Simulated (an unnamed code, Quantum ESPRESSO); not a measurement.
# Au(111), 4 layers, one monolayer of Cl on fcc sites: capacitance across a vacuum gap, part 5 of 6

Aim: potential against charge for Au(111), 4 layers, one monolayer of Cl on fcc sites facing a metal electrode, and the capacitance that follows.

Quantum ESPRESSO 7.5; plane-wave DFT, PBE, GBRV ultrasoft pseudopotentials; geometry by the unnamed code with PAW datasets.

So far. Step 8 (Ground state: charge 0.0432 e): The electrode's potential over the Fermi level goes from 9.726 to 12.754 eV, the far face's from 5.243 to 5.245 eV. Step 8 (Ground state: charge 0.0432 e): Gauss's law asks for a slope of 180.95 q/A = 1.084 eV/Å in the gap; the run gives 1.080.

## 10. Self-consistent run: constant Fermi level -3.5 eV

GC-SCF turns the question round: the Fermi level is set (gcscf_mu, against the electrode) and the charge is found.

The input, mu0.in:

```
&control
  prefix = 'mu0'
  outdir = './out'
  pseudo_dir = './pseudo'
  calculation = 'scf'
  tprnfor = .true.
/
&system
  ibrav = 0
  nat = 5
  ntyp = 2
  ecutwfc = 40
  ecutrho = 200
  occupations = 'smearing'
  smearing = 'mv'
  degauss = 0.02
  assume_isolated = 'esm'
  esm_bc = 'bc3'
  lgcscf = .true.
  gcscf_mu = -3.5
  gcscf_conv_thr = 0.001
/
&electrons
  conv_thr = 1e-09
  mixing_beta = 0.2
  electron_maxstep = 160
  mixing_mode = 'TF'
  diagonalization = 'rmm-davidson'
  diago_rmm_conv = .false.
  diago_full_acc = .true.
/
ATOMIC_SPECIES
  Au  196.9666  au_pbe_v1.uspp.F.UPF
  Cl  35.4500  cl_pbe_v1.4.uspp.F.UPF
CELL_PARAMETERS angstrom
  2.88499566719813 0.00000000000000 0.00000000000000
  1.44249783359907 2.49847953760162 0.00000000000000
  0.00000000000000 0.00000000000000 25.06676729490000
ATOMIC_POSITIONS crystal
  Au  -0.000000000000 -0.000000000000 -0.149075787076
  Au  0.333333333333 0.333333333333 -0.055103194976
  Au  0.666666666667 0.666666666667 0.042691301239
  Au  -0.000000000000 -0.000000000000 0.140000573519
  Cl  0.333333333333 0.333333333333 0.240830737882
K_POINTS automatic
  12 12 1 0 0 0
```

Command:

```
$ OMP_NUM_THREADS=1 mpirun -n 4 pw.x -nk 4 -in mu0.in > mu0.out
```

The program printed:

```text
[banner, memory and clock lines left out]
Program PWSCF v.7.5 starts
[citation notice left out]

[...]
Message from routine iosys:
[...]
Message from routine setup:
[...]
bravais-lattice index     =            0
     lattice parameter (alat)  =       5.4519  a.u.
     unit-cell volume          =    1219.3149 (a.u.)^3
     number of atoms/cell      =            5
     number of atomic types    =            2
     number of electrons       =        51.00
     number of Kohn-Sham states=           31
     kinetic-energy cutoff     =      40.0000  Ry
     charge density cutoff     =     200.0000  Ry
     scf convergence threshold =      1.0E-09
     mixing beta               =       0.2000
     number of iterations used =            8  TF        mixing
     Exchange-correlation=  SLA  PW   PBX  PBC
                           (   1   4   3   4   0   0   0)

     Effective Screening Medium Method
     Boundary Conditions: Vacuum-Slab-Metal
     total charge in unit cell        =   0.0000
     grid points for fit at edges     =        4

     >>>>> Grand-Canonical SCF is activated <<<<<
     Initial Total Charge  =     0.000000 e
     Target Fermi Energy   =    -3.500000 eV
     Thr. of Fermi Energy  =     0.001000 eV
     Wave-shift of Kerker  =     0.400000 bohr^-1
     Wave-shift of Hartree =     1.500000 bohr^-1
     Mixing Rate of Fermi  =     0.050000

[...]
PseudoPot. # 1 for Au read from file:
     ./pseudo/au_pbe_v1.uspp.F.UPF
     Pseudo is Ultrasoft + core correction, Zval = 11.0
     Generated by new atomic code, or converted to UPF format
     Using radial grid of  985 points,  7 beta functions with:
                l(1) =   0
                l(2) =   0
                l(3) =   1
                l(4) =   1
                l(5) =   2
                l(6) =   2
                l(7) =   3
     Q(r) pseudized with  6 coefficients,  rinner =    1.900   1.900   1.900
                                                       1.900   1.900   1.900
                                                       1.900

     PseudoPot. # 2 for Cl read from file:
     ./pseudo/cl_pbe_v1.4.uspp.F.UPF
     Pseudo is Ultrasoft + core correction, Zval =  7.0
     Generated by new atomic code, or converted to UPF format
     Using radial grid of  909 points,  6 beta functions with:
                l(1) =   0
                l(2) =   0
                l(3) =   1
                l(4) =   1
                l(5) =   2
                l(6) =   2
     Q(r) pseudized with  8 coefficients,  rinner =    1.300   1.300   1.300
                                                       1.300   1.300

     atomic species   valence    mass     pseudopotential
     Au               11.00   196.96660     Au( 1.00)
     Cl                7.00    35.45000     Cl( 1.00)

      6 Sym. Ops. (no inversion) found

[...]
number of k points=    19  Marzari-Vanderbilt smearing, width (Ry)=  0.0200
[...]
Dense  grid:    58353 G-vectors     FFT dimensions: (  25,  25, 216)

     Smooth grid:    41351 G-vectors     FFT dimensions: (  24,  24, 192)

     Check: negative core charge=   -0.000006

     Initial potential from superposition of free atoms

     starting charge      50.9995, renormalised to      51.0000

     negative rho (up, down):  1.563E-02 0.000E+00
     Starting wfcs are   40 randomized atomic wfcs

     Self-consistent Calculation

     iteration #  1     ecut=    40.00 Ry     beta= 0.20
     Davidson diagonalization with overlap
     ethr =  1.00E-05,  avg # of iterations = 70.0

     negative rho (up, down):  1.655E-02 0.000E+00

     total energy              =    -493.18413952 Ry
     estimated scf accuracy    <       0.21616175 Ry

     total charge of GC-SCF    =      -0.00243411 e
     the Fermi energy          =      -4.84266773 eV
                        (error :       1.34266773 eV)

     iteration #  2     ecut=    40.00 Ry     beta= 0.20
[...]
negative rho (up, down):  1.662E-02 0.000E+00

[...]
total energy              =    -493.16736612 Ry
     estimated scf accuracy    <       0.06414187 Ry

     total charge of GC-SCF    =      -0.01115781 e
     the Fermi energy          =      -5.79213799 eV
                        (error :       2.29213799 eV)

     iteration #  3     ecut=    40.00 Ry     beta= 0.20
     RMM-DIIS diagonalization
     c_bands:  1 eigenvalues not converged
     c_bands:  1 eigenvalues not converged
     c_bands:  1 eigenvalues not converged
     c_bands:  2 eigenvalues not converged
[...]
negative rho (up, down):  1.712E-02 0.000E+00

[...]
total energy              =    -493.13920254 Ry
     estimated scf accuracy    <       0.04153194 Ry

     total charge of GC-SCF    =      -0.01680429 e
     the Fermi energy          =      -3.96554119 eV
                        (error :       0.46554119 eV)

     iteration #  4     ecut=    40.00 Ry     beta= 0.20
     RMM-DIIS diagonalization
[...]
negative rho (up, down):  1.690E-02 0.000E+00

[...]
total energy              =    -493.17172159 Ry
     estimated scf accuracy    <       0.01641535 Ry

     total charge of GC-SCF    =      -0.01638570 e
     the Fermi energy          =      -3.68182887 eV
                        (error :       0.18182887 eV)

     iteration #  5     ecut=    40.00 Ry     beta= 0.20
[...]
negative rho (up, down):  1.663E-02 0.000E+00

[...]
total energy              =    -493.16934262 Ry
     estimated scf accuracy    <       0.00633332 Ry

     total charge of GC-SCF    =      -0.01732979 e
     the Fermi energy          =      -3.67012358 eV
                        (error :       0.17012358 eV)

     iteration #  6     ecut=    40.00 Ry     beta= 0.20
     RMM-DIIS diagonalization
[...]
negative rho (up, down):  1.695E-02 0.000E+00

[...]
total energy              =    -493.17027430 Ry
     estimated scf accuracy    <       0.00097435 Ry

     total charge of GC-SCF    =      -0.01846271 e
     the Fermi energy          =      -3.71306710 eV
                        (error :       0.21306710 eV)

[...]
iteration # 26     ecut=    40.00 Ry     beta= 0.20
     RMM-DIIS diagonalization
     c_bands:  1 eigenvalues not converged
     c_bands:  1 eigenvalues not converged
     c_bands:  1 eigenvalues not converged
     c_bands:  1 eigenvalues not converged
     c_bands:  2 eigenvalues not converged
[...]
negative rho (up, down):  1.582E-02 0.000E+00

[...]
total energy              =    -493.17044746 Ry
     estimated scf accuracy    <          4.4E-09 Ry

     total charge of GC-SCF    =      -0.02315776 e
     the Fermi energy          =      -3.50107069 eV
                        (error :       0.00107069 eV)

     iteration # 27     ecut=    40.00 Ry     beta= 0.20
     RMM-DIIS diagonalization
     c_bands:  1 eigenvalues not converged
     c_bands:  1 eigenvalues not converged
     c_bands:  1 eigenvalues not converged
     c_bands:  1 eigenvalues not converged
     c_bands:  1 eigenvalues not converged
[...]
negative rho (up, down):  1.579E-02 0.000E+00

[...]
total energy              =    -493.17050655 Ry
     estimated scf accuracy    <          2.5E-09 Ry

     total charge of GC-SCF    =      -0.02316913 e
     the Fermi energy          =      -3.50039822 eV
                        (error :       0.00039822 eV)

     iteration # 28     ecut=    40.00 Ry     beta= 0.20
     RMM-DIIS diagonalization
     c_bands:  1 eigenvalues not converged
     c_bands:  1 eigenvalues not converged
     c_bands:  1 eigenvalues not converged
     c_bands:  1 eigenvalues not converged
     c_bands:  1 eigenvalues not converged
[...]
negative rho (up, down):  1.573E-02 0.000E+00

[...]
total energy              =    -493.17067779 Ry
     estimated scf accuracy    <          1.7E-09 Ry

     total charge of GC-SCF    =      -0.02319018 e
     the Fermi energy          =      -3.50024389 eV
                        (error :       0.00024389 eV)

     iteration # 29     ecut=    40.00 Ry     beta= 0.20
     RMM-DIIS diagonalization
     c_bands:  1 eigenvalues not converged
     c_bands:  1 eigenvalues not converged
     c_bands:  1 eigenvalues not converged
     c_bands:  1 eigenvalues not converged
     c_bands:  2 eigenvalues not converged
[...]
negative rho (up, down):  1.566E-02 0.000E+00

[...]
End of self-consistent calculation

          k = 0.0000 0.0000 0.0000 (  5315 PWs)   bands (ev):

   -19.2431 -12.6803 -11.6535 -10.6977 -10.5823  -8.2247  -8.1380  -8.0250
    -8.0250  -7.8874  -7.8874  -7.8008  -7.6457  -7.6457  -7.5263  -7.5263
    -6.6420  -6.5563  -6.5563  -6.3014  -6.3014  -5.7923  -5.7923  -5.5297
    -5.5297  -4.1529  -2.5646  -2.5646  -1.7831   0.4292   0.9870

          k = 0.0000 0.0962 0.0000 (  5309 PWs)   bands (ev):

   -19.1439 -12.4674 -11.4447 -10.4906 -10.3933  -8.2654  -8.2182  -8.1053
    -7.9339  -7.8921  -7.8021  -7.7703  -7.7205  -7.5555  -7.5237  -7.3983
    -7.0548  -6.6363  -6.6251  -6.3079  -6.2218  -5.9266  -5.7979  -5.5243
    -5.3559  -3.7301  -3.0954  -2.6720  -1.4905   0.5952   1.1450

[...]
the Fermi energy is    -3.4999 ev

!    total energy              =    -493.17050144 Ry
     estimated scf accuracy    <          8.3E-10 Ry

!    total charge of GC-SCF    =      -0.02318348 e
     smearing contrib. (-TS)   =       0.00020094 Ry
     internal energy E=F+TS    =    -493.17070238 Ry

     The total energy is F=E-TS. E is the sum of the following terms:
     one-electron contribution =  -47518.29642532 Ry
     hartree contribution      =   23785.28912993 Ry
     xc contribution           =    -258.32357491 Ry
     ewald contribution        =   23498.15420408 Ry
     pot.stat. contrib. (-muN) =       0.00596384 Ry

     convergence has been achieved in  29 iterations

     negative rho (up, down):  1.566E-02 0.000E+00

     Forces acting on atoms (cartesian axes, Ry/au):

     atom    1 type  1   force =     0.00000000    0.00000000   -0.02083446
     atom    2 type  1   force =     0.00000000    0.00000000    0.02065708
     atom    3 type  1   force =     0.00000000    0.00000000    0.00034909
     atom    4 type  1   force =     0.00000000    0.00000000   -0.00096045
     atom    5 type  2   force =     0.00000000    0.00000000    0.00106242

     Total force =     0.029376     Total SCF correction =     0.000294

[...]
```

Numbers from this step:

```
Fermi energy                                                   : -3.500 eV
charge found by GC-SCF                                         : -0.02318 e
vacuum line at the lower end of the cell, over the Fermi level : 5.233 eV
slope of the potential above                                   : -0.5795 eV/Å
vacuum line at the upper end of the cell, over the Fermi level : 3.501 eV
```

The potential energy, planar mean oscillates, so the rows of the table below give means over windows of 2.5 Å about each position, cut where the curve ends. Its maxima inside the range that stand out by 2 % of the span (Å: eV): -3.7: -1.90, -2.5: 0.415, -1.4: -2.19, -0.1: 0.963, 1.0: -2.11, 2.3: 1.12, 3.5: -1.90, 4.9: 3.25, 7.8: 6.07. Its minima: -4.2: -2.56, -3.2: -2.71, -1.9: -3.02, -0.9: -2.97, 0.7: -2.87, 1.5: -2.91, 3.1: -2.59, 4.0: -2.68, 6.0: -18.6.

Electrostatic potential energy of an electron; zero at the Fermi level. Table of potential energy, planar mean by z; means over each step:

```csv
z (Å),"potential energy, planar mean (eV)"
-11.28,5.23
-8.78,5.23
-6.28,4.97
-3.78,-1.12
-1.28,-1.63
1.22,-1.49
3.72,-0.924
6.22,-3.89
8.72,5.65
11.22,4.28
```

Gauss's law asks for a slope of 180.95 q/A = -0.582 eV/Å in the gap; the run gives -0.580.

## 11. Ground state: constant Fermi level -4.0 eV

mu1.in is the input of step 10 with these lines changed:

```diff
@@ -1,3 +1,3 @@
 &control
-  prefix = 'mu0'
+  prefix = 'mu1'
   outdir = './out'
@@ -19,3 +19,3 @@
   lgcscf = .true.
-  gcscf_mu = -3.5
+  gcscf_mu = -4.0
   gcscf_conv_thr = 0.001
```

Command:

```
$ OMP_NUM_THREADS=1 mpirun -n 4 pw.x -nk 4 -in mu1.in > mu1.out
```

The program printed:

```text
[banner, memory and clock lines left out]
Program PWSCF v.7.5 starts
[...]
Message from routine iosys:
[...]
Message from routine setup:
[...]
number of electrons       =        51.00
     number of Kohn-Sham states=           31
     kinetic-energy cutoff     =      40.0000  Ry
     charge density cutoff     =     200.0000  Ry
[...]
number of k points=    19  Marzari-Vanderbilt smearing, width (Ry)=  0.0200
[...]
Dense  grid:    58353 G-vectors     FFT dimensions: (  25,  25, 216)
[...]
negative rho (up, down):  1.563E-02 0.000E+00
     Starting wfcs are   40 randomized atomic wfcs
[...]
negative rho (up, down):  1.655E-02 0.000E+00
[...]
estimated scf accuracy    <       0.21904959 Ry
[...]
the Fermi energy          =      -4.86766773 eV
[...]
negative rho (up, down):  1.651E-02 0.000E+00
[...]
estimated scf accuracy    <       0.06201389 Ry
[...]
the Fermi energy          =      -6.01573298 eV
[...]
negative rho (up, down):  1.702E-02 0.000E+00
[...]
estimated scf accuracy    <       0.04936589 Ry
[...]
the Fermi energy          =      -4.31208380 eV
[...]
negative rho (up, down):  1.679E-02 0.000E+00
[...]
estimated scf accuracy    <       0.01509580 Ry
[...]
the Fermi energy          =      -4.13055657 eV
[...]
negative rho (up, down):  1.645E-02 0.000E+00
[...]
estimated scf accuracy    <       0.00594072 Ry
[...]
the Fermi energy          =      -4.12181076 eV
[...]
negative rho (up, down):  1.670E-02 0.000E+00
[...]
estimated scf accuracy    <       0.00097368 Ry
[...]
the Fermi energy          =      -4.20410441 eV
[...]
negative rho (up, down):  1.726E-02 0.000E+00
[...]
estimated scf accuracy    <       0.00033610 Ry
[...]
the Fermi energy          =      -4.05465476 eV
[...]
negative rho (up, down):  1.748E-02 0.000E+00
[...]
estimated scf accuracy    <       0.00004500 Ry
[...]
the Fermi energy          =      -4.07618865 eV
[...]
negative rho (up, down):  1.798E-02 0.000E+00
[...]
estimated scf accuracy    <       0.00001862 Ry
[...]
the Fermi energy          =      -4.08702033 eV
[...]
negative rho (up, down):  1.803E-02 0.000E+00
[...]
estimated scf accuracy    <       0.00002570 Ry
[...]
the Fermi energy          =      -4.02158113 eV
[...]
negative rho (up, down):  1.794E-02 0.000E+00
[...]
estimated scf accuracy    <       0.00002352 Ry
[...]
the Fermi energy          =      -4.02226917 eV
[...]
negative rho (up, down):  1.791E-02 0.000E+00
[...]
estimated scf accuracy    <       0.00000257 Ry
[...]
the Fermi energy          =      -4.03125276 eV
[...]
negative rho (up, down):  1.783E-02 0.000E+00
[...]
estimated scf accuracy    <       0.00000138 Ry
[...]
the Fermi energy          =      -4.02454535 eV
[...]
negative rho (up, down):  1.743E-02 0.000E+00
[...]
estimated scf accuracy    <       0.00000089 Ry
[...]
the Fermi energy          =      -4.02052953 eV
[...]
negative rho (up, down):  1.720E-02 0.000E+00
[...]
estimated scf accuracy    <       0.00000059 Ry
[...]
the Fermi energy          =      -4.01777292 eV
[...]
negative rho (up, down):  1.710E-02 0.000E+00
[...]
estimated scf accuracy    <       0.00000025 Ry
[...]
the Fermi energy          =      -4.01151679 eV
[...]
negative rho (up, down):  1.688E-02 0.000E+00
[...]
estimated scf accuracy    <       0.00000016 Ry
[...]
the Fermi energy          =      -4.01162496 eV
[...]
negative rho (up, down):  1.662E-02 0.000E+00
[...]
estimated scf accuracy    <       0.00000009 Ry
[...]
the Fermi energy          =      -4.01071735 eV
[...]
negative rho (up, down):  1.648E-02 0.000E+00
[...]
estimated scf accuracy    <       0.00000005 Ry
[...]
the Fermi energy          =      -4.00734898 eV
[...]
negative rho (up, down):  1.636E-02 0.000E+00
[...]
estimated scf accuracy    <       0.00000003 Ry
[...]
the Fermi energy          =      -4.00613846 eV
[...]
negative rho (up, down):  1.628E-02 0.000E+00
[...]
estimated scf accuracy    <       0.00000003 Ry
[...]
the Fermi energy          =      -4.00534695 eV
[...]
negative rho (up, down):  1.616E-02 0.000E+00
[...]
estimated scf accuracy    <       0.00000002 Ry
[...]
the Fermi energy          =      -4.00469980 eV
[...]
negative rho (up, down):  1.607E-02 0.000E+00
[...]
estimated scf accuracy    <       0.00000001 Ry
[...]
the Fermi energy          =      -4.00438226 eV
[...]
negative rho (up, down):  1.599E-02 0.000E+00
[...]
estimated scf accuracy    <          7.6E-09 Ry
[...]
the Fermi energy          =      -4.00338902 eV
[...]
negative rho (up, down):  1.591E-02 0.000E+00
[...]
estimated scf accuracy    <          5.4E-09 Ry
[...]
the Fermi energy          =      -4.00219674 eV
[...]
negative rho (up, down):  1.583E-02 0.000E+00
[...]
estimated scf accuracy    <          3.2E-09 Ry
[...]
the Fermi energy          =      -4.00132593 eV
[...]
negative rho (up, down):  1.579E-02 0.000E+00
[...]
estimated scf accuracy    <          1.8E-09 Ry
[...]
the Fermi energy          =      -4.00042342 eV
[...]
negative rho (up, down):  1.575E-02 0.000E+00
[...]
estimated scf accuracy    <          1.4E-09 Ry
[...]
the Fermi energy          =      -4.00013032 eV
[...]
negative rho (up, down):  1.575E-02 0.000E+00
[...]
estimated scf accuracy    <          1.7E-09 Ry
[...]
the Fermi energy          =      -4.00005731 eV
[...]
negative rho (up, down):  1.573E-02 0.000E+00
[...]
estimated scf accuracy    <          1.2E-09 Ry
[...]
the Fermi energy          =      -3.99993873 eV
[...]
negative rho (up, down):  1.567E-02 0.000E+00
[...]
the Fermi energy is    -3.9998 ev
!    total energy              =    -493.16971401 Ry
     estimated scf accuracy    <          9.8E-10 Ry
!    total charge of GC-SCF    =      -0.01956272 e
     smearing contrib. (-TS)   =       0.00019809 Ry
     internal energy E=F+TS    =    -493.16991210 Ry
[...]
one-electron contribution =  -47516.41916434 Ry
     hartree contribution      =   23783.41033391 Ry
     xc contribution           =    -258.32103708 Ry
     ewald contribution        =   23498.15420408 Ry
[...]
convergence has been achieved in  31 iterations
     negative rho (up, down):  1.567E-02 0.000E+00
[...]
Total force =     0.029356     Total SCF correction =     0.000782
[...]
```

Read from the output:

| Item | Value |
| --- | --- |
| Fermi energy | -4.000 eV |
| charge found by GC-SCF | -0.01956 e |
| vacuum line at the lower end of the cell, over the Fermi level | 5.228 eV |
| slope of the potential above | -0.4890 eV/Å |
| vacuum line at the upper end of the cell, over the Fermi level | 4.001 eV |

Gauss's law asks for a slope of 180.95 q/A = -0.491 eV/Å in the gap; the run gives -0.489.

(Part 5 of 6 ends here.)

[Logs are printed without paths, hosts, clocks, repeated set-up lines and the standing remarks that a program may print on its own settings, such as how far it seeks lower states.]

[Hosts, paths, dates, database ids (printed as entryN), source tags and the programs' standing remarks are cut or masked in the printed files.]

[Maps of the electrostatic potential energy from the unnamed code leave out the sawtooth potential of an applied field or a dipole correction, so their vacuum need not be flat; planar profiles and work functions include it.]
